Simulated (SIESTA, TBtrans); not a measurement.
# Green-function transport: 17 atomic layers of GaAs(001), As-terminated, between Au(100) leads (relaxed at zero bias, lead layers held), part 2 of 3

Which level of theory is enough for the transmission of 17 atomic layers of GaAs(001), As-terminated, between Au(100) leads (relaxed at zero bias, lead layers held)? The current runs along the third cell vector; the first and last atoms are layers of the leads.

SIESTA 5.4.2 and TBtrans 5.4.2; PBE, numerical atomic orbitals (DZP), PseudoDojo norm-conserving files converted to PSML; other levels are named step by step (the session's first sound run).

So far. Step 2 (Relaxing the channel): The path lists 7 of the run's 8 geometries; the energy of the last one is missing from the table. From the first geometry to the last the energy changes by -0.431 eV. Step 3 (One principal layer of the lead): SIESTA lists orbital radii in bohr. The longest on the lead's atoms, 6.13 bohr, is 3.24 Å, so two such orbitals overlap up to 6.49 Å; the nearest atoms of layers two apart are 10.63 Å apart.

**4. The junction at zero bias, case PBE, DZP, periodic**

This step: PBE, numerical atomic orbitals (DZP), PseudoDojo norm-conserving files converted to PSML; periodic run of the junction (SIESTA 5.4.2).

System of this step: 17 atomic layers of GaAs(001), As-terminated, between Au(100) leads as built, then relaxed. The cell holds 43 atoms: 26 Au, 9 As and 8 Ga. Cell: a = 4.170 Å, b = 4.170 Å, c = 50.696 Å, α = 90.0°, β = 90.0°, γ = 90.0°. Regions: left electrode layer, 8 atoms (8 Au); scattering region, 27 atoms (10 Au, 9 As and 8 Ga); right electrode layer, 8 atoms (8 Au). The structure's axis is c.

The junction runs as a periodic cell, and its Hamiltonian is saved for the transmission.

Input file DEV.fdf:

```
SystemLabel DEV
NumberOfAtoms 43
NumberOfSpecies 3
%block ChemicalSpeciesLabel
  1 79 Au
  2 33 As
  3 31 Ga
%endblock ChemicalSpeciesLabel
LatticeConstant 1.0 Ang
%block LatticeVectors
  4.170000 0.000000 0.000000
  0.000000 4.170000 0.000000
  0.000000 0.000000 50.695867
%endblock LatticeVectors
AtomicCoordinatesFormat Ang
%block AtomicCoordinatesAndAtomicSpecies
  0.000000 0.000000 1.042500 1
  2.085000 2.085000 1.042500 1
  2.085000 0.000000 3.127500 1
  0.000000 2.085000 3.127500 1
  0.000000 0.000000 5.212500 1
  2.085000 2.085000 5.212500 1
  2.085000 0.000000 7.297500 1
  0.000000 2.085000 7.297500 1
  -0.000000 0.000000 9.320625 1
  2.085000 2.085000 9.307146 1
  2.085000 -0.000000 11.218546 1
  -0.000000 2.085000 11.552223 1
  0.000000 -0.000000 13.155672 2
  2.085000 -0.000000 14.568672 3
  2.085000 2.085000 15.926591 2
  -0.000000 2.085000 17.322482 3
  0.000000 -0.000000 18.706589 2
  2.085000 -0.000000 20.105572 3
  2.085000 2.085000 21.506542 2
  -0.000000 2.085000 22.908579 3
  -0.000000 -0.000000 24.312873 2
  2.085000 -0.000000 25.713131 3
  2.085000 2.085000 27.117141 2
  0.000000 2.085000 28.513604 3
  0.000000 -0.000000 29.911820 2
  2.085000 0.000000 31.292605 3
  2.085000 2.085000 32.681597 2
  -0.000000 2.085000 34.044703 3
  0.000000 0.000000 35.459712 2
  2.085000 -0.000000 37.063965 1
  0.000000 2.085000 37.390297 1
  0.000000 -0.000000 39.308042 1
  2.085000 2.085000 39.326824 1
  2.085000 0.000000 41.355644 1
  -0.000000 2.085000 41.363457 1
  0.000000 0.000000 43.398367 1
  2.085000 2.085000 43.398367 1
  2.085000 0.000000 45.483367 1
  0.000000 2.085000 45.483367 1
  0.000000 0.000000 47.568367 1
  2.085000 2.085000 47.568367 1
  2.085000 0.000000 49.653367 1
  0.000000 2.085000 49.653367 1
%endblock AtomicCoordinatesAndAtomicSpecies
XC.Functional GGA
XC.Authors PBE
PAO.BasisSize DZP
PAO.EnergyShift 0.01 Ry
PAO.SplitNorm 0.15
Mesh.Cutoff 300 Ry
ElectronicTemperature 300 K
Spin non-polarized
MaxSCFIterations 200
SCF.MustConverge true
SCF.DM.Tolerance 0.0001
SCF.H.Tolerance 0.001 eV
SCF.Mixer.Method Pulay
SCF.Mixer.Weight 0.05
SCF.Mixer.History 10
WriteMullikenPop 1
%block kgrid.MonkhorstPack
  6 0 0 0.0
  0 6 0 0.0
  0 0 2 0.0
%endblock kgrid.MonkhorstPack
%block TS.Elecs
  Left
  Right
%endblock TS.Elecs
%block TS.Elec.Left
  HS ELEC.TSHS
  DM-init bulk
  chemical-potential Left
  semi-inf-direction -A3
  electrode-position 1
  bulk true
  Eta 0.0001 eV
  Out-of-core true
  tbt.Out-of-core false
%endblock TS.Elec.Left
%block TS.Elec.Right
  HS ELEC.TSHS
  DM-init bulk
  chemical-potential Right
  semi-inf-direction +A3
  electrode-position end -1
  bulk true
  Eta 0.0001 eV
  Out-of-core true
  tbt.Out-of-core false
%endblock TS.Elec.Right
%block TS.ChemPots
  Left
  Right
%endblock TS.ChemPots
%block TS.ChemPot.Left
  mu V/2
  contour.eq
    begin
      C-Left
      T-Left
    end
%endblock TS.ChemPot.Left
%block TS.Contour.C-Left
  part circle
  from -130.0 eV + V/2 to -10 kT + V/2
  points 40
  method g-legendre
%endblock TS.Contour.C-Left
%block TS.Contour.T-Left
  part tail
  from prev to inf
  points 10
  method g-fermi
%endblock TS.Contour.T-Left
%block TS.ChemPot.Right
  mu -V/2
  contour.eq
    begin
      C-Right
      T-Right
    end
%endblock TS.ChemPot.Right
%block TS.Contour.C-Right
  part circle
  from -130.0 eV - V/2 to -10 kT - V/2
  points 40
  method g-legendre
%endblock TS.Contour.C-Right
%block TS.Contour.T-Right
  part tail
  from prev to inf
  points 10
  method g-fermi
%endblock TS.Contour.T-Right
TS.Elecs.Neglect.Principal true
TS.Contours.Eq.Pole 2.5 eV
%block TS.Contours.nEq
  neq
%endblock TS.Contours.nEq
%block TS.Contour.nEq.neq
  part line
  from -|V|/2 - 5 kT to |V|/2 + 5 kT
  delta 0.02 eV
  method mid-rule
%endblock TS.Contour.nEq.neq
Diag.ParallelOverK true
SaveElectrostaticPotential true
DM.UseSaveDM true
SolutionMethod diagon
TS.HS.Save true
```

On the command line:

```bash
> OMP_NUM_THREADS=1 mpirun -n 4 siesta DEV.fdf > periodic.scf0.out
```

Output:

```text
[set-up: chosen lines alone; mixer, timer, moment and ruler lines and repeats of a warning are left out throughout]
                           *  WELCOME TO SIESTA  *
reinit: Reading from file DEV.fdf
reinit: System Label: DEV
Semicore shell(s) with  8 electrons included in the valence for Au
Semicore shell(s) with 10 electrons included in the valence for As
Semicore shell(s) with 10 electrons included in the valence for Ga
# WARNING: This information might be incomplete!
siesta: System type = bulk
initatomlists: Number of atoms, orbitals, and projectors:     43   800   956
redata: Spin configuration                          = none
redata: Mesh Cutoff                                 =   300.0000 Ry
redata: Max. number of SCF Iter                     =      200
Total number of electrons:   733.000000
siesta: k-grid: Number of k-points = 46
Attempting to read DM from file... Failed...
InitMesh: MESH = 48 x 48 x 540 = 1244160
InitMesh: Mesh cutoff (required, used) =   300.000   313.577 Ry
[...]
iscf     Eharris(eV)        E_KS(eV)     FreeEng(eV)     dDmax    Ef(eV) dHmax(eV)
   scf:    1  -121307.396808  -138713.345093  -138713.485825  1.708052 -0.449153667.658865
   scf:    2  1663238.527896   412055.139836   412055.014497 28.894718 -3.940798**********
   scf:    3  -178223.505964  -146277.332100  -146277.372843 29.104001 -1.618777250.052286
   scf:    4  -146787.476519  -147048.649864  -147048.680785  0.876304 -1.742321143.748189
   scf:    5  -147225.626089  -147280.397280  -147280.425282  0.321844 -1.784451 67.321061
   scf:    6  -147408.474660  -147376.667703  -147376.693693  0.199186 -1.812670 16.135422
   scf:    7  -147401.873950  -147390.525077  -147390.545146  0.142082 -1.893668 13.934799
   scf:    8  -147408.958876  -147401.141638  -147401.158917  0.102533 -1.951961  9.183740
   scf:    9  -147433.761991  -147422.449289  -147422.470305  0.310093 -2.187332 11.603477
   scf:   10  -147426.672304  -147425.904598  -147425.925311  0.132972 -2.321186  5.591472
   scf:   11  -147427.142506  -147426.690980  -147426.711976  0.043872 -2.388194  3.030524
   scf:   12  -147426.904575  -147426.846725  -147426.868087  0.027710 -2.438085  2.831897
   scf:   13  -147427.015404  -147426.973547  -147426.994774  0.012106 -2.474253  1.628593
   scf:   14  -147427.037148  -147427.018858  -147427.039994  0.007006 -2.489111  0.552570
   scf:   15  -147427.021927  -147427.024674  -147427.045820  0.006231 -2.503810  0.444518
   scf:   16  -147427.034553  -147427.030947  -147427.052099  0.002705 -2.504687  0.258927
   scf:   17  -147427.039823  -147427.036503  -147427.057588  0.008060 -2.518089  0.262639
   scf:   18  -147427.040022  -147427.038692  -147427.059776  0.003730 -2.521958  0.077721
   scf:   19  -147427.038941  -147427.038861  -147427.059960  0.001045 -2.523734  0.019330
   scf:   20  -147427.038993  -147427.038940  -147427.060025  0.000570 -2.524034  0.027021
   scf:   21  -147427.038992  -147427.038970  -147427.060054  0.000339 -2.523921  0.012560
   scf:   22  -147427.039030  -147427.039002  -147427.060081  0.000447 -2.524169  0.010189
   scf:   23  -147427.039031  -147427.039017  -147427.060094  0.000344 -2.524279  0.005923
   scf:   24  -147427.039042  -147427.039030  -147427.060106  0.000392 -2.524300  0.005388
   scf:   25  -147427.039041  -147427.039036  -147427.060112  0.000278 -2.524286  0.004360
   scf:   26  -147427.039048  -147427.039042  -147427.060117  0.000356 -2.524359  0.002728
   scf:   27  -147427.039044  -147427.039043  -147427.060118  0.000076 -2.524431  0.001898
   scf:   28  -147427.039045  -147427.039044  -147427.060119  0.000106 -2.524537  0.002248
   scf:   29  -147427.039045  -147427.039045  -147427.060119  0.000026 -2.524533  0.001220
   scf:   30  -147427.039045  -147427.039045  -147427.060120  0.000051 -2.524563  0.000883
SCF Convergence by DM+H criterion
max |DM_out - DM_in|         :     0.0000505478
max |H_out - H_in|      (eV) :     0.0008830938
SCF cycle converged after 30 iterations
[...]
siesta: E_KS(eV) =          -147427.0390
[...]
Max    0.336297    constrained
[...]
siesta: Final energy (eV):
siesta:  Band Struct. =  -22164.606866
siesta:       Kinetic =   62411.150288
siesta:       Hartree =  274712.139866
siesta:         Edftu =       0.000000
siesta:       Eso     =       0.000000
siesta:    Ext. field =       0.000000
siesta:         Exch. =  -27191.221813
siesta:         Corr. =   -1608.337047
siesta:     Bulk bias =       0.000000
siesta:   Exch.-corr. =  -28799.558860
siesta:  Ion-electron = -613912.516662
siesta:       Ion-ion =  158161.746323
siesta:       Ekinion =       0.000000
siesta: D3 dispersion =       0.000000
siesta:         Total = -147427.039045
siesta:         Fermi =      -2.524563
[...]
WARNING: BASIS_ENTHALPY and BASIS_HARRIS_ENTHALPY files are deprecated. They will be removed in future releases.
[...]
Job completed
Job completed
```

It took 12 min on 4 MPI ranks of Arm Neoverse V2, shared host; peak memory 1.8 GiB.

This step gave:

```
free energy  : -147427.0601 eV
Fermi energy : -2.525 eV
orbitals     : 800
lead step    : -0.03315 eV
```

This run is periodic; the leads' self-energies come in only at the next step. Counted from each run's Fermi level, the end layer's on-site energies lie 0.033 eV from those of the bulk electrode, a small step on average.

**5. T(E) at 0 V, case PBE, DZP, periodic**

This step: PBE, numerical atomic orbitals (DZP), PseudoDojo norm-conserving files converted to PSML; Hamiltonian of the periodic cell between leads' self-energies (TBtrans 5.4.2).

With the Hamiltonian fixed, the transmission follows on an energy grid along the real axis; no further self-consistency is needed.

Input file TBT.fdf:

```
TS.Voltage 0 eV
TBT.HS DEV.TSHS
%block TBT.k
  12 0 0 0.0
  0 12 0 0.0
  0 0 1 0.0
%endblock TBT.k
%block TBT.Contour.line
  from -1.02 eV to 1.02 eV
  delta 0.04 eV
  method mid-rule
%endblock TBT.Contour.line
TBT.T.Bulk true
TBT.DOS.Gf true
TBT.T.Eig 0
TBT.Elecs.Eta 0.0001 eV
%include DEV.fdf
```

On the command line:

```bash
> OMP_NUM_THREADS=1 mpirun -n 4 tbtrans TBT.fdf > periodic.tbt0.out
```

Output:

```text
[set-up: chosen lines alone; mixer, timer, moment and ruler lines and repeats of a warning are left out throughout]
                           *  WELCOME TO TBtrans  *
reinit: Reading from file TBT.fdf
reinit: System Label: DEV
tbt: Number of transport k-points = 74
tbt: Electronic temperature (reference)             =  300.0000 K
tbt: No applied bias
tbt:           >> Electrodes <<
tbt: >> Left
tbt:   Chemical shift                               =    0.000000 eV
tbt:   Electronic temperature                       =  300.000000 K
tbt:   Electrode self-energy imaginary Eta          =  0.1000E-03 eV
tbt: >> Right
tbt:   Chemical shift                               =    0.000000 eV
tbt:   Electronic temperature                       =  300.000000 K
tbt:   Electrode self-energy imaginary Eta          =  0.1000E-03 eV
ts:              >> TBtrans contour <<
 Left principal cell is perfect!
 Right principal cell is perfect!
Region (27): [A]-device
  [ 9 -- 35 ]
  [ 1 -- 8 ]
  [ 9 -- 14 ]
  [ 36 -- 43 ]
  [ 29 -- 35 ]
Region (5): [TRI] device region
tbt: [memory] sum of electrode and sparse: 14.847 MB
tbt: Estimated file size of DEV.TBT.nc: 11.571 MB
[...]
Currents (ensure entire Fermi function window):
Left -> Right, V [V] / I [A]:  0.00000     V /  0.00000     A
Left -> Right, V [V] / P [W]:  0.00000     V /  0.00000     W
```

Run time: 5.4 min. Hardware: 4 MPI ranks; peak memory 0.25 GiB.

Numbers from this step:

```yaml
transmission_at_the_fermi_level: 0.01444
open_channels_of_the_lead: 1.923
conductance: 0.01518 G₀
conductance_per_area: 6.76e12 S/m²
```

One spin. Table of transmission by energy, zero at the Fermi level:

```tsv
energy (eV)	transmission
-1.000	0.138
-0.920	0.114
-0.880	0.105
-0.800	0.0496
-0.720	0.0353
-0.640	0.0427
-0.600	0.0128
-0.520	0.00983
-0.440	0.00891
-0.360	0.0106
-0.320	0.0123
-0.240	0.0306
-0.160	0.0194
-0.120	0.0318
-0.040	0.0141
0.000	0.0144
0.040	0.0157
0.120	0.0188
0.160	0.0221
0.240	0.0313
0.320	0.0352
0.360	0.0355
0.440	0.0388
0.520	0.0469
0.600	0.0654
0.640	0.0792
0.720	0.103
0.800	0.118
0.880	0.138
0.920	0.155
1.000	0.205
```

At the mean Fermi level; k in fractions of b1, b2. Transmission by k, the first 40 of 74 rows:

```tsv
k1	k2	weight	t
-0.4167	0	0.01389	0.07268
-0.3333	0	0.01389	0.03072
-0.25	0	0.01389	0.02094
-0.1667	0	0.01389	0.03195
-0.08333	0	0.01389	0.04702
0	0	0.006944	0.989
0.5	0	0.006944	0.08465
-0.4167	0.08333	0.01389	0.001779
-0.3333	0.08333	0.01389	0.001236
-0.25	0.08333	0.01389	0.001681
-0.1667	0.08333	0.01389	0.00199
-0.08333	0.08333	0.01389	0.01161
0	0.08333	0.01389	0.04504
0.08333	0.08333	0.01389	0.01161
0.1667	0.08333	0.01389	0.00199
0.25	0.08333	0.01389	0.001681
0.3333	0.08333	0.01389	0.001236
0.4167	0.08333	0.01389	0.001779
0.5	0.08333	0.01389	0.001746
-0.4167	0.1667	0.01389	1.55e-5
-0.3333	0.1667	0.01389	2.09e-5
-0.25	0.1667	0.01389	4.37e-5
-0.1667	0.1667	0.01389	3.72e-4
-0.08333	0.1667	0.01389	0.001975
0	0.1667	0.01389	0.03294
0.08333	0.1667	0.01389	0.001975
0.1667	0.1667	0.01389	3.72e-4
0.25	0.1667	0.01389	4.37e-5
0.3333	0.1667	0.01389	2.09e-5
0.4167	0.1667	0.01389	1.55e-5
0.5	0.1667	0.01389	1.29e-5
-0.4167	0.25	0.01389	5.51e-6
-0.3333	0.25	0.01389	3.48e-6
-0.25	0.25	0.01389	4.11e-6
-0.1667	0.25	0.01389	4.40e-5
-0.08333	0.25	0.01389	0.001614
0	0.25	0.01389	0.02086
0.08333	0.25	0.01389	0.001614
0.1667	0.25	0.01389	4.40e-5
0.25	0.25	0.01389	4.11e-6
```

Mulliken DOS an atom, one spin over height of the atomic layer and energy from the Fermi level.

Ten even steps from '_' (0.01 states/eV) to '@' (1.18 states/eV), each cell a mean:
```
..__________________________________..__....
..______________________________________....
..______________________________________....
..______________________________________....
..______________________________________....
..______________________________________....
......____________________________::@@--....
......______________________________........
......______________________________........
__....______________________________....__..
......______________________________........
......______________________________........
....::______________________________::......
......______________________________........
......______________________________........
......______________________________........
......______________________________........
......______________________________........
......______________________________........
......______________________________........
....::______________________________........
....::______________________________::......
```
Columns: height of the atomic layer (Å) from 9.31 to 41.4 (not evenly spaced); rows upwards: energy from the Fermi level (eV) from -1 to 1.

One spin. The open channels of the lead by energy, zero at the Fermi level:

```tsv
energy (eV)	open channels of the lead
-1.000	1.62
-0.920	1.62
-0.800	1.62
-0.720	1.67
-0.600	1.70
-0.520	1.76
-0.440	1.78
-0.320	1.76
-0.240	1.81
-0.160	1.81
-0.040	1.92
0.000	1.92
0.040	1.92
0.160	1.92
0.240	1.92
0.320	1.98
0.440	1.98
0.520	1.92
0.600	1.98
0.720	2.01
0.800	2.06
0.920	2.06
1.000	2.15
```

One spin; device region. The density of states, device by energy, zero at the Fermi level; read off at these points:

energy (eV), density of states, device (states/eV) and a bar from the least value:
```
   -1.000       3.36 #######
   -0.960       3.88 ##########
   -0.920       2.84 #####
   -0.840       4.14 ############
   -0.800       2.71 ####
   -0.720       2.40 ##
   -0.640       3.15 ######
   -0.600       2.23 #
   -0.520       2.16 #
   -0.440       2.25 #
   -0.320       2.36 ##
   -0.240       2.57 ###
   -0.160       2.43 ##
   -0.040       2.20 #
    0.000       2.13 #
    0.040       2.69 ####
    0.160       1.99 
    0.240       2.15 #
    0.320       2.78 ####
    0.400       7.51 ##############################
    0.440       2.10 #
    0.520       2.04 
    0.600       2.09 #
    0.720       2.19 #
    0.800       2.28 ##
    0.920       2.58 ###
    0.960       3.03 ######
    1.000       2.79 ####
```

The conductance is 0.0152 G0. A single transverse k-point gives 48 % of T at the Fermi level, so the value hangs on the mesh. By hand: With G0 = 2e²/h = 77.48 µS, G = 0.0152 × 77.48 µS = 1.18 µS, a resistance of 850 kΩ a cell. Per area that is a resistance of 0.148 Ω µm². The largest transmission lies at normal incidence, 0.99.

(Continued in part 3 of 3.)

[Logs are printed without paths, hosts, clocks, repeated set-up lines and the standing remarks that a program may print on its own settings, such as how far it seeks lower states.]

[Hosts, paths, dates, database ids (printed as entryN), source tags and the programs' standing remarks are cut or masked in the printed files.]

[The hand estimate by Mott's formula is printed only where it lies within 25 % of the full integral.]
